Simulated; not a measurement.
# Simulated STM of Pt(110)-(1x2)-Sb, longbridge site

What would an STM show on Pt(110)-(1x2)-Sb, longbridge site at several biases?

Main program and level: unnamed code; plane-wave DFT, r2SCAN, built-in PAW, in the first sound run; inputs show where later runs differ.

### Step 1. The structure

The cell holds 11 atoms: 10 Pt and 1 Sb. Cell: a = 7.840 Å, b = 2.772 Å, c = 24.550 Å, α = 90.0°, β = 90.0°, γ = 90.0°. Vacuum lies along c.

### Step 2. Relaxing the slab

The structure is relaxed first, because levels and dipoles at a surface follow the positions of the outer atoms.

The input, input.yaml:

```yaml
crystal:
  lattice:
    - [7.84, 0.0, 0.0]
    - [0.0, 2.7718585823, 0.0]
    - [0.0, 0.0, 24.5495586338]
  atoms:
    - { symbol: Pt, position: [0.0, 0.0, 0.346238404] }
    - { symbol: Pt, position: [0.5, 0.0, 0.346238404] }
    - { symbol: Pt, position: [0.25, 0.5, 0.4026927506] }
    - { symbol: Pt, position: [0.75, 0.5, 0.4026927506] }
    - { symbol: Pt, position: [0.0, 0.0, 0.4591470971] }
    - { symbol: Pt, position: [0.5, 0.0, 0.4591470971] }
    - { symbol: Pt, position: [0.25, 0.5, 0.5156014437] }
    - { symbol: Pt, position: [0.75, 0.5, 0.5156014437] }
    - { symbol: Pt, position: [0.0, 0.0, 0.5720557902] }
    - { symbol: Pt, position: [0.5, 0.0, 0.5720557902] }
    - { symbol: Sb, position: [0.25, 0.0, 0.653761596] }
kpoints:
  mp_grid: { grid: [4, 10, 1] }
hamiltonian:
  xc: r2scan
scf:
  occupations: { method: fermi_dirac, width: 0.1 }
  convergence: { dr2_threshold: 1.0e-08 }
efield:
  axis: 3
  dipole_correction: true
  ramp_position: 0.97
  ramp_width: 0.06
relax:
  f_tol: 0.015
  max_steps: 90
  constraints: [{ sites: [0, 1, 2, 3] }]
output:
  write_potential: true
  write_density: true
  volumetric_format: npy
```

Started as:

```bash
> dft run input.yaml --threads 4 --pin off --max-ram 12288MiB --backend cpu --events-out ev --progress --plain --runs-dir out
```

Numbers of over 12 decimals in the logs are rounded to 6 here.

Output:

```text
Engine: dft, aarch64-unknown-linux-gnu
Pseudopotentials: kind: paw
Pseudopotential: Pt, paw, valence charge 18, recommended cutoff 500 eV (meta_gga), Pt.paw
Pseudopotential: Sb, paw, valence charge 15, recommended cutoff 500 eV (meta_gga), Sb.paw
Functional definition: r2SCAN
  parameter k0 = 0.174
  parameter k1 = 0.065
  parameter a1 = 4.9479
  exchange = r2scan_x(k0 = k0, k1 = k1, a1 = a1)
  correlation = r2scan_c
Crystal: 11 atoms, lattice volume = 533.496 Å³
Basis set: ecut = 500 eV, 13427 PW (Γ), exchange–correlation on 240×96×720 points (64 copies of the dense FFT grid, shifted against one another)
Bands: 117, of which v1, the nominal top of the filled ones, is band 98 counted from 1 (97 counted from 0)
Symmetry: 4 space group operations
Space group: Pmm2 (ITA 25), of the structure as read, at distance tolerance 8.1e-5 Å
k-points: 18 of 40
Non-local potential: Pt, projectors of the file, l = 0: 3, l = 1: 2, l = 2: 2, l = 3: 1
Non-local potential: Sb, projectors of the file, l = 0: 2, l = 1: 2, l = 2: 2, l = 3: 2
PAW form: soft (Blöchl's): semilocal exchange-correlation on the pseudo side does not see the compensation charge
PAW frozen core: Pt, regenerated for the run's functional (the file was generated under x = pbe(κ = 0.804, μ = 0.219515), c = pbe(β = 0.066725))
PAW frozen core: Sb, regenerated for the run's functional (the file was generated under x = pbe(κ = 0.804, μ = 0.219515), c = pbe(β = 0.066725))
PAW one-centre angular grid: Pt, 590 points (default); XC on 160 Gauss nodes
PAW one-centre angular grid: Sb, 590 points (default); XC on 160 Gauss nodes
Initial density: superposition of atomic densities (neutral atoms: chi_scale 0, normalization atom), corrected by the library's trained network
Initial wavefunctions: pseudopotential atomic-orbital guess
Functional: x = r2scan, c = r2scan; τ floored in thin density (d = 2e-4 eV/Å³)
SCF iter   1: F=—  HF=-131862.783382 eV  |F-HF|=—  |Δ(HF+E_count)|=         —  Δρ=1.18e-2  dr2=4.65e0  dr2_τ=1.55e-1  ethr=1.77e-3  p=0.088 e·Å  D=2.97e-2 V/Å  ΔV_dip=-0.73 eV  dr2_dipole=1.67e0  V_vac-E_F(+/−)=4.65/5.38 eV  ⟨swp⟩=7.6  Hψ=8871  notcnv=0  defer=70
efield: sawtooth ramp at fractional position 0.9700 (set: `efield.ramp_position`, or a place that a band, a saddle search or an elastic batch's reference lends), width 0.0600; the density the first Hamiltonian is built on has a dipole p = 0.088 e·Å; the dipole correction subtracts the counter field D = 2.97e-2 V/Å, which shifts the + side's vacuum level by -0.73 eV against the − side's; the planar-averaged density in the ramp window peaks in size at 7.1e-6 e/Å³
preconditioner: auto → LDOS  [metal: Δε(μ)=0.008 eV  Ē_g=7.300 eV  σ=0.100 eV  W_gap=0.02  n_scr=84 (ndim 8)  ℏωp=16.5 eV  f_vac=0.604  D(μ)=15.73/eV (n_scr^D=84)  β→1.0]
SCF iter   2: F=—  HF=-131862.807335 eV  |F-HF|=—  |Δ(HF+E_count)|=   2.40e-2  Δρ=7.68e-3  dr2=4.28e-1  dr2_τ=7.24e-2  ethr=1.77e-3  p=0.122 e·Å  D=4.14e-2 V/Å  ΔV_dip=-1.02 eV  dr2_dipole=1.87e-2  V_vac-E_F(+/−)=4.34/5.35 eV  ⟨swp⟩=2.7  Hψ=3486  notcnv=0  defer=120
SCF iter   3: F=—  HF=-131862.754196 eV  |F-HF|=—  |Δ(HF+E_count)|=   5.31e-2  Δρ=2.45e-3  dr2=1.42e-1  dr2_τ=8.21e-3  ethr=2.19e-4  p=0.114 e·Å  D=3.88e-2 V/Å  ΔV_dip=-0.95 eV  dr2_dipole=2.62e-2  V_vac-E_F(+/−)=4.40/5.35 eV  ⟨swp⟩=2.5  Hψ=3819  notcnv=0  defer=120
SCF iter   4: F=—  HF=-131862.744187 eV  |F-HF|=—  |Δ(HF+E_count)|=   1.00e-2  Δρ=9.59e-4  dr2=1.34e-2  dr2_τ=2.85e-4  ethr=7.27e-5  p=0.118 e·Å  D=4.00e-2 V/Å  ΔV_dip=-0.98 eV  dr2_dipole=1.31e-3  V_vac-E_F(+/−)=4.40/5.38 eV  ⟨swp⟩=2.1  Hψ=2984  notcnv=0  defer=120
SCF iter   5: F=—  HF=-131862.743880 eV  |F-HF|=—  |Δ(HF+E_count)|=   3.08e-4  Δρ=3.92e-4  dr2=4.68e-3  dr2_τ=1.01e-4  ethr=6.86e-6  p=0.117 e·Å  D=3.98e-2 V/Å  ΔV_dip=-0.98 eV  dr2_dipole=6.93e-6  V_vac-E_F(+/−)=4.39/5.36 eV  ⟨swp⟩=2.2  Hψ=3077  notcnv=0  defer=117
SCF iter   6: F=—  HF=-131862.743818 eV  |F-HF|=—  |Δ(HF+E_count)|=   6.15e-5  Δρ=1.77e-4  dr2=4.87e-4  dr2_τ=6.30e-6  ethr=2.40e-6  p=0.117 e·Å  D=3.98e-2 V/Å  ΔV_dip=-0.98 eV  dr2_dipole=6.98e-6  V_vac-E_F(+/−)=4.39/5.37 eV  ⟨swp⟩=1.5  Hψ=2247  notcnv=0  defer=117
SCF iter   7: F=—  HF=-131862.743804 eV  |F-HF|=—  |Δ(HF+E_count)|=   1.37e-5  Δρ=5.87e-5  dr2=5.16e-5  dr2_τ=1.80e-6  ethr=2.50e-7  p=0.118 e·Å  D=3.99e-2 V/Å  ΔV_dip=-0.98 eV  dr2_dipole=4.21e-7  V_vac-E_F(+/−)=4.39/5.37 eV  ⟨swp⟩=1.9  Hψ=2598  notcnv=0  defer=117
SCF iter   8: F=—  HF=-131862.743838 eV  |F-HF|=—  |Δ(HF+E_count)|=   3.39e-5  Δρ=1.78e-5  dr2=3.37e-6  dr2_τ=2.05e-7  ethr=2.65e-8  p=0.118 e·Å  D=3.99e-2 V/Å  ΔV_dip=-0.98 eV  dr2_dipole=2.34e-9  V_vac-E_F(+/−)=4.39/5.37 eV  ⟨swp⟩=2.1  Hψ=2903  notcnv=0  defer=117
SCF iter   9: F=—  HF=-131862.743759 eV  |F-HF|=—  |Δ(HF+E_count)|=   7.96e-5  Δρ=8.53e-6  dr2=8.39e-7  dr2_τ=2.54e-8  ethr=1.73e-9  p=0.118 e·Å  D=3.99e-2 V/Å  ΔV_dip=-0.98 eV  dr2_dipole=1.85e-8  V_vac-E_F(+/−)=4.39/5.37 eV  ⟨swp⟩=2.4  Hψ=3302  notcnv=0  defer=117
SCF iter  10: F=—  HF=-131862.743759 eV  |F-HF|=—  |Δ(HF+E_count)|=   2.68e-8  Δρ=4.75e-6  dr2=2.45e-7  dr2_τ=5.10e-9  ethr=4.30e-10  p=0.118 e·Å  D=3.99e-2 V/Å  ΔV_dip=-0.98 eV  dr2_dipole=1.05e-9  V_vac-E_F(+/−)=4.39/5.37 eV  ⟨swp⟩=2.1  Hψ=2920  notcnv=0  defer=117
SCF iter  11: F=—  HF=-131862.743759 eV  |F-HF|=—  |Δ(HF+E_count)|=   2.33e-9  Δρ=1.95e-6  dr2=4.62e-8  dr2_τ=1.03e-9  ethr=1.25e-10  p=0.118 e·Å  D=3.99e-2 V/Å  ΔV_dip=-0.98 eV  dr2_dipole=2.22e-10  V_vac-E_F(+/−)=4.39/5.37 eV  ⟨swp⟩=2.0  Hψ=2822  notcnv=0  defer=117
SCF iter  12: F=-131862.743759 eV  HF=-131862.743759 eV  |F-HF|=3.41e-9  |Δ(HF+E_count)|=   3.20e-9  Δρ=7.27e-7  dr2=5.55e-9  dr2_τ=2.22e-10  ethr=5.13e-12  p=0.118 e·Å  D=3.99e-2 V/Å  ΔV_dip=-0.98 eV  dr2_dipole=2.66e-10  V_vac-E_F(+/−)=4.39/5.37 eV  ⟨swp⟩=9.9  Hψ=14186  notcnv=0
SCF 1 converged in 12 iterations: F = -131862.743759 eV  dr2 = 5.55e-9
  greatest PAW one-centre occupation: 1.000 electrons in one spin orbital (limit 2), on the Pt atom at site 5 (counted from 0), in its partial waves of l = 0
relax step   1: F+E_penalty+E_count = -131862.74375880 eV  Δ(F+E_penalty+E_count) = +0.000e0 eV  max|allowed force component| = 1.701e0 eV/Å  Δτ_max = 0.0000 Å  (12 SCF iters, accepted)
Initial density: handed on by an earlier stage of this run
Initial wavefunctions: those handed on with the density
iter 1 solved again at ethr=2.72e-4 eV; its pass at ethr=3.10e-3 eV (dr2=5.30e-1 eV) is discarded
[...]
relax step   4: F+E_penalty+E_count = -131863.15602320 eV  Δ(F+E_penalty+E_count) = -3.067e-3 eV  max|allowed force component| = 1.077e-2 eV/Å  Δτ_max = 0.0328 Å  (10 SCF iters, accepted)
NSCF: frozen V_eff on 18 k-points
the band table was solved once a step of the walk had ended and its energy, with any forces and stress, was formed, with the checks that follow a solve (11400 applications of the Hamiltonian). They found nothing against the state; the energy, forces and stress were not computed again (output.eigenvalues in the input reference)
iter 1 solved again at ethr=1.22e-12 eV; its pass at ethr=3.10e-3 eV (dr2=2.38e-9 eV) is discarded
SCF iter   1: F=—  HF=-131863.156023 eV  |F-HF|=—  |Δ(HF+E_count)|=         —  Δρ=5.76e-7  dr2=2.38e-9  dr2_τ=1.08e-10  ethr=1.22e-12  p=0.112 e·Å  D=3.81e-2 V/Å  ΔV_dip=-0.93 eV  dr2_dipole=3.44e-11  V_vac-E_F(+/−)=4.46/5.40 eV  ⟨swp⟩=2.1  Hψ=7482  notcnv=0
efield: sawtooth ramp at fractional position 0.9700 (kept from the solve that this one continues, or follows in the run), width 0.0600; the density the first Hamiltonian is built on has a dipole p = 0.112 e·Å; the dipole correction subtracts the counter field D = 3.81e-2 V/Å, which shifts the + side's vacuum level by -0.93 eV against the − side's; the planar-averaged density in the ramp window peaks in size at 4.4e-6 e/Å³
preconditioner: auto → LDOS  [metal: Δε(μ)=0.022 eV  Ē_g=7.291 eV  σ=0.100 eV  W_gap=0.06  n_scr=84 (ndim 8)  ℏωp=16.5 eV  f_vac=0.608  D(μ)=15.38/eV (n_scr^D=82)  β→1.0]
iter 2 met the thresholds in force, and the SCF goes on: an eigenvalue changes by 4.35 meV, over its tolerance of 3.16 meV (output.eigenvalues, Limitations)
SCF iter   2: F=-131863.156023 eV  HF=-131863.156023 eV  |F-HF|=1.16e-10  |Δ(HF+E_count)|=   3.17e-9  Δρ=2.98e-7  dr2=1.16e-9  dr2_τ=4.96e-11  ethr=1.22e-12  p=0.112 e·Å  D=3.81e-2 V/Å  ΔV_dip=-0.93 eV  dr2_dipole=2.11e-11  V_vac-E_F(+/−)=4.46/5.40 eV  ⟨swp⟩=9.0  Hψ=12987  notcnv=0
iter 3 met the thresholds in force, and the SCF goes on: an eigenvalue changes by 4.14 meV, over its tolerance of 3.16 meV (output.eigenvalues, Limitations)
SCF iter   3: F=-131863.156023 eV  HF=-131863.156023 eV  |F-HF|=6.98e-10  |Δ(HF+E_count)|=  2.91e-11  Δρ=1.67e-7  dr2=3.62e-10  dr2_τ=1.48e-11  ethr=1.00e-12  p=0.112 e·Å  D=3.81e-2 V/Å  ΔV_dip=-0.93 eV  dr2_dipole=6.39e-12  V_vac-E_F(+/−)=4.46/5.40 eV  ⟨swp⟩=6.1  Hψ=12434  notcnv=0
Mixer restart at iter 3: flushing history
SCF iter   4: F=-131863.156023 eV  HF=-131863.156023 eV  |F-HF|=1.99e-7  |Δ(HF+E_count)|=   4.57e-9  Δρ=1.76e-6  dr2=1.60e-7  dr2_τ=2.27e-9  ethr=1.00e-12  p=0.112 e·Å  D=3.81e-2 V/Å  ΔV_dip=-0.93 eV  dr2_dipole=4.18e-8  V_vac-E_F(+/−)=4.46/5.40 eV  ⟨swp⟩=2.0  Hψ=3358  notcnv=0  κ⁻¹=1.0e0(r=1)
SCF iter   5: F=-131863.156023 eV  HF=-131863.156023 eV  |F-HF|=1.36e-7  |Δ(HF+E_count)|=   1.11e-9  Δρ=1.34e-6  dr2=1.04e-7  dr2_τ=1.31e-9  ethr=1.00e-12  p=0.112 e·Å  D=3.81e-2 V/Å  ΔV_dip=-0.93 eV  dr2_dipole=3.40e-8  V_vac-E_F(+/−)=4.46/5.40 eV  ⟨swp⟩=2.0  Hψ=2879  notcnv=0  κ⁻¹=1.8e-2(r=2)
SCF iter   6: F=-131863.156023 eV  HF=-131863.156023 eV  |F-HF|=6.32e-9  |Δ(HF+E_count)|=   2.27e-9  Δρ=4.99e-7  dr2=6.07e-9  dr2_τ=1.88e-10  ethr=1.00e-12  p=0.112 e·Å  D=3.81e-2 V/Å  ΔV_dip=-0.93 eV  dr2_dipole=3.78e-10  V_vac-E_F(+/−)=4.46/5.40 eV  ⟨swp⟩=7.4  Hψ=12906  notcnv=0
SCF 5 converged in 6 iterations: F = -131863.156023 eV  dr2 = 6.07e-9
NSCF: frozen V_eff on 18 k-points
the band table was solved once a step of the walk had ended and its energy, with any forces and stress, was formed, with the checks that follow a solve (9085 applications of the Hamiltonian). They found nothing against the state; the energy, forces and stress were not computed again (output.eigenvalues in the input reference)
WARN: The output density's exchange-correlation potential varies sharply where the density is thin. Do not read a vacuum level from v_tot or v_xc, or from such a field of the output density. On a cell that repeats whose density bears no net charge and no dipole along the vacuum's axis use v_es (v_loc + v_h of the components); under efield.dipole_correction with no amplitude use v_es + v_field, which holds any externa [...]
SCF converged after 6 iterations
an eigenvalue changed by more than its tolerance at an iteration that met the thresholds in force, so the SCF went on 2 times, its first undamped step at iteration 3: the last check found none over its tolerance
Free energy (F): -131863.156023 eV
Harris-Foulkes:  -131863.156023 eV  (|F-HF|=6.32e-9)
Internal energy: -131862.654879 eV  (E = F + TS)
E sigma→0 (E₀):  -131862.905451 eV
Entropy (-TS):   -0.501144 eV (-45.559 meV/atom)
Fermi energy:    3.735462 eV
Dipole field:    D = 0.038068 V/Å  (p = 0.112235 e·Å, saw-weighted, corrected)
Work function:   Φ+ = 4.4638 eV   Φ− = 5.3984 eV
Levels:          The Fermi level and band energies are counted from a zero that moves with the ramp; work functions are not
--- Per-component energies (eV) ---
  E_band       = -5157.311062
  E_kinetic    = 6577.307348
  E_local      = -315999.031986  (includes V_loc(G=0)·N_el)
  E_nonlocal   = 2388.371759
  E_hartree    = 154302.116044
  E_xc         = -2620.638744
  E_vxc        = -3468.217665  (∫ρ·V_xc dr)
  E_paw        = -99403.232454  (= ΣΔE_a)
  E_vpaw       = -3487.944795  (= ΣTr[D̂ρ^β])
  E_aug_tail   = 0.001530  (compensation charges beyond the density's cutoff)
  E_vtau       = 223.445647  (kinetic-family band-sum trace: ∫τ·v_τ [+ j·A + Jᵃ·Aᵃ] dr)
  E_efield     = 0.002136  (sawtooth field / dipole correction)
  E_vefield    = 4.551182  (∫n·V_field dr)
  E_ewald      = 122894.258396
  E_core_change = -1.808908  (= ΣΔE_core)
  E_smearing   = -0.501144  (= −TS)
  E_closure    = -0.000000  (closes the sum)
  Σ components = -131863.156023   (vs F -131863.156023, Δ=0.00e0)
--- Forces (eV/Å), atoms counted from 1 ---
  atom   1  Pt     0.03108993     0.00000000     0.81064455
  atom   2  Pt    -0.03108993     0.00000000     0.81064455
  atom   3  Pt     0.00000000     0.00000000    -1.05218555
  atom   4  Pt     0.00000000     0.00000000    -0.57594352
  atom   5  Pt     0.00290316     0.00000000     0.00503895
  atom   6  Pt    -0.00290316     0.00000000     0.00503895
  atom   7  Pt     0.00000000     0.00000000     0.00790464
  atom   8  Pt     0.00000000     0.00000000     0.00666790
  atom   9  Pt     0.00258082     0.00000000    -0.01077517
  atom  10  Pt    -0.00258082     0.00000000    -0.01077517
  atom  11  Sb     0.00000000     0.00000000     0.00375779
  max |Σ_I F_I| component: 1.79e-5 eV/Å
--- Band table (eV; the first three rows and the last of 18) ---
  k-point 0: bands = [... 94 lower, 3.4060, 3.4332, 3.4947, 3.5801, 3.6125, 3.6370, 3.7584, 3.7612, ... 15 higher]
  k-point 1: bands = [... 94 lower, 3.1431, 3.1765, 3.3093, 3.3378, 3.6187, 3.6572, 3.8778, 4.0098, ... 15 higher]
  k-point 2: bands = [... 94 lower, 3.1145, 3.1330, 3.3561, 3.4464, 3.6514, 3.9844, 4.1588, 4.3167, ... 15 higher]
  k-point 17: bands = [... 94 lower, 3.9763, 3.9996, 4.0000, 5.5546, 5.6646, 5.7406, 5.8127, 6.2105, ... 15 higher]
--- Relaxed structure (4 steps of the walk, 4 accepted, 0 SCFs on fresh bases) ---
  F+E_penalty+E_count = -131863.15602320 eV   max|allowed force component| = 1.077e-2 eV/Å
  atoms:
    - { symbol: Pt, position: [0.0, 0.0, 0.346238] }
    - { symbol: Pt, position: [0.5, 0.0, 0.346238] }
    - { symbol: Pt, position: [0.25, 0.5, 0.4026927506] }
    - { symbol: Pt, position: [0.75, 0.5, 0.4026927506] }
    - { symbol: Pt, position: [-0.00574917, 0.0, 0.460454] }
    - { symbol: Pt, position: [0.505749, 0.0, 0.460454] }
    - { symbol: Pt, position: [0.25, 0.5, 0.515720] }
    - { symbol: Pt, position: [0.75, 0.5, 0.525316] }
    - { symbol: Pt, position: [0.00923497, 0.0, 0.574065] }
    - { symbol: Pt, position: [0.490765, 0.0, 0.574065] }
    - { symbol: Sb, position: [0.25, 0.0, 0.646119] }
```

Wall time 6.5 min (4 threads of Arm Neoverse V1, shared host); peak memory 3.4 GiB.

The steps of the relaxation:

```csv
step,energy less that of the first step (eV),largest force component (eV/Å)
1,0.0000,1.7006
2,-0.3743,0.4328
3,-0.4092,0.1178
4,-0.4123,0.0108
```

Forces are held to the 4 operations that the run works with; a distortion that breaks them can't arise in this run.

The atoms that moved most (Å):

```csv
atom,dx,dy,dz,length
Pt8,0.000,0.000,0.238,0.238
Sb11,0.000,0.000,-0.188,0.188
Pt10,-0.072,0.000,0.049,0.088
Pt9,0.072,0.000,0.049,0.088
Pt5,-0.045,0.000,0.032,0.055
Pt6,0.045,0.000,0.032,0.055
```

This step gave:

```
energy at zero smearing        : -131862.9055 eV
work function, upper face      : 4.464 eV
work function, lower face      : 5.398 eV
dipole along the normal        : 0.1122 e·Å
step between the vacuum levels : -0.9345 eV
```

The relaxation took 4 steps and lowered the energy by 0.41 eV; the largest force on the free atoms ends at 0.011 eV/Å.

The work function of the upper face is 4.46 eV.

(Continued in part 2 of 3.)

[Logs are printed without paths, hosts, clocks, repeated set-up lines and the standing remarks that a program may print on its own settings, such as how far it seeks lower states.]

[Hosts, paths, dates, database ids (printed as entryN), source tags and the programs' standing remarks are cut or masked in the printed files.]
